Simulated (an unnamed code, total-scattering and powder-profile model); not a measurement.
# A powder scan of NaCu2Ni2Sb2

Simulated profile: kinematic lines, pseudo-Voigt shape with a Gaussian part from the instrument and a Lorentzian part 0.9λ/(D cos θ) + 4ε tan θ from the sample; no absorption or asymmetry.

Set-up: X-rays of λ = 0.3542 Å; 2° to 16° in steps of 0.005°; instrument width H² = U tan²θ + V tan θ + W with U = 0.00224, V = -0.000195, W = 9.24e-05 deg²; strongest peak 10000 counts, Poisson noise, background 2 % of it at low angle. The phase is pure NaCu2Ni2Sb2. The structure is made up (other elements in a known structure type) and was relaxed with DFT (PBE) in that symmetry; it need not be stable. Peaks picked from the smoothed scan:

```csv
2θ (°),height,FWHM (°)
2.296,100.0,0.034
4.592,10.8,0.033
5.882,21.3,0.034
6.453,30.0,0.035
6.891,1.8,0.036
7.811,20.3,0.035
8.357,18.6,0.035
9.192,3.4,0.030
9.539,61.4,0.034
9.845,69.5,0.035
10.111,17.0,0.034
10.869,6.9,0.034
11.474,14.8,0.036
11.781,5.9,0.033
12.027,1.8,0.038
12.146,3.6,0.035
12.580,4.9,0.033
12.928,5.1,0.037
13.486,6.2,0.037
13.725,20.1,0.035
14.229,1.1,0.030
15.141,7.4,0.037
15.375,5.0,0.032
15.658,1.8,0.036
```

Picked widths are read at half the prominence, so those of peaks with close neighbours or at the end of the range are artefacts.

Q: What cell do the peaks give, and how far can it be trusted?

On hexagonal axes (1/d² = 4(h² + hk + k²)/(3a²) + l²/c²) the peaks free of neighbours at other d are 2.296° = 003, 4.592° = 006, 5.882° = 012, 6.453° = 104, 7.811° = 107, 8.357° = 018, 9.192° = 0 0 12, 9.539° = 1 0 10, 9.845° = 110, 10.111° = 113, 10.869° = 116, 11.781° = 024, 12.146° = 0 1 14, 12.580° = 027, 12.928° = 208, 13.725° = 0 2 10, 15.375° = 214. Least squares on the picked positions gives a = 4.1275 Å, c = 26.5233 Å, r.m.s. 0.0004° in 2θ. The other picked peaks are weak, overlap or lie at the end of the range, and are left out of the fit.

The simulation used a = 4.1275 Å, c = 26.5224 Å in R-3m, with crystallites of 60 nm; 32 lines above 0.2 % of the strongest lie in the range and 24 maxima were picked. The fitted edges miss the true ones by up to 0.0009 Å.

All indices obey -h+k+l=3n, so the lattice is rhombohedrally centred (R). The space group sets no further condition on zones or rows. Absences alone leave R3, R-3, R32, R3m and R-3m; intensities must choose among them.

Run time: 2.6 min on 4 threads of Arm Neoverse V2, shared host (unnamed code, cell relaxation, PBE, spin-polarised, NaCu2Ni2Sb2, 7 atoms, k-mesh 8×8×8, cutoff 420 eV).

[Logs are printed without paths, hosts, clocks, repeated set-up lines and the standing remarks that a program may print on its own settings, such as how far it seeks lower states.]

[A formula made up here can match a known compound.]
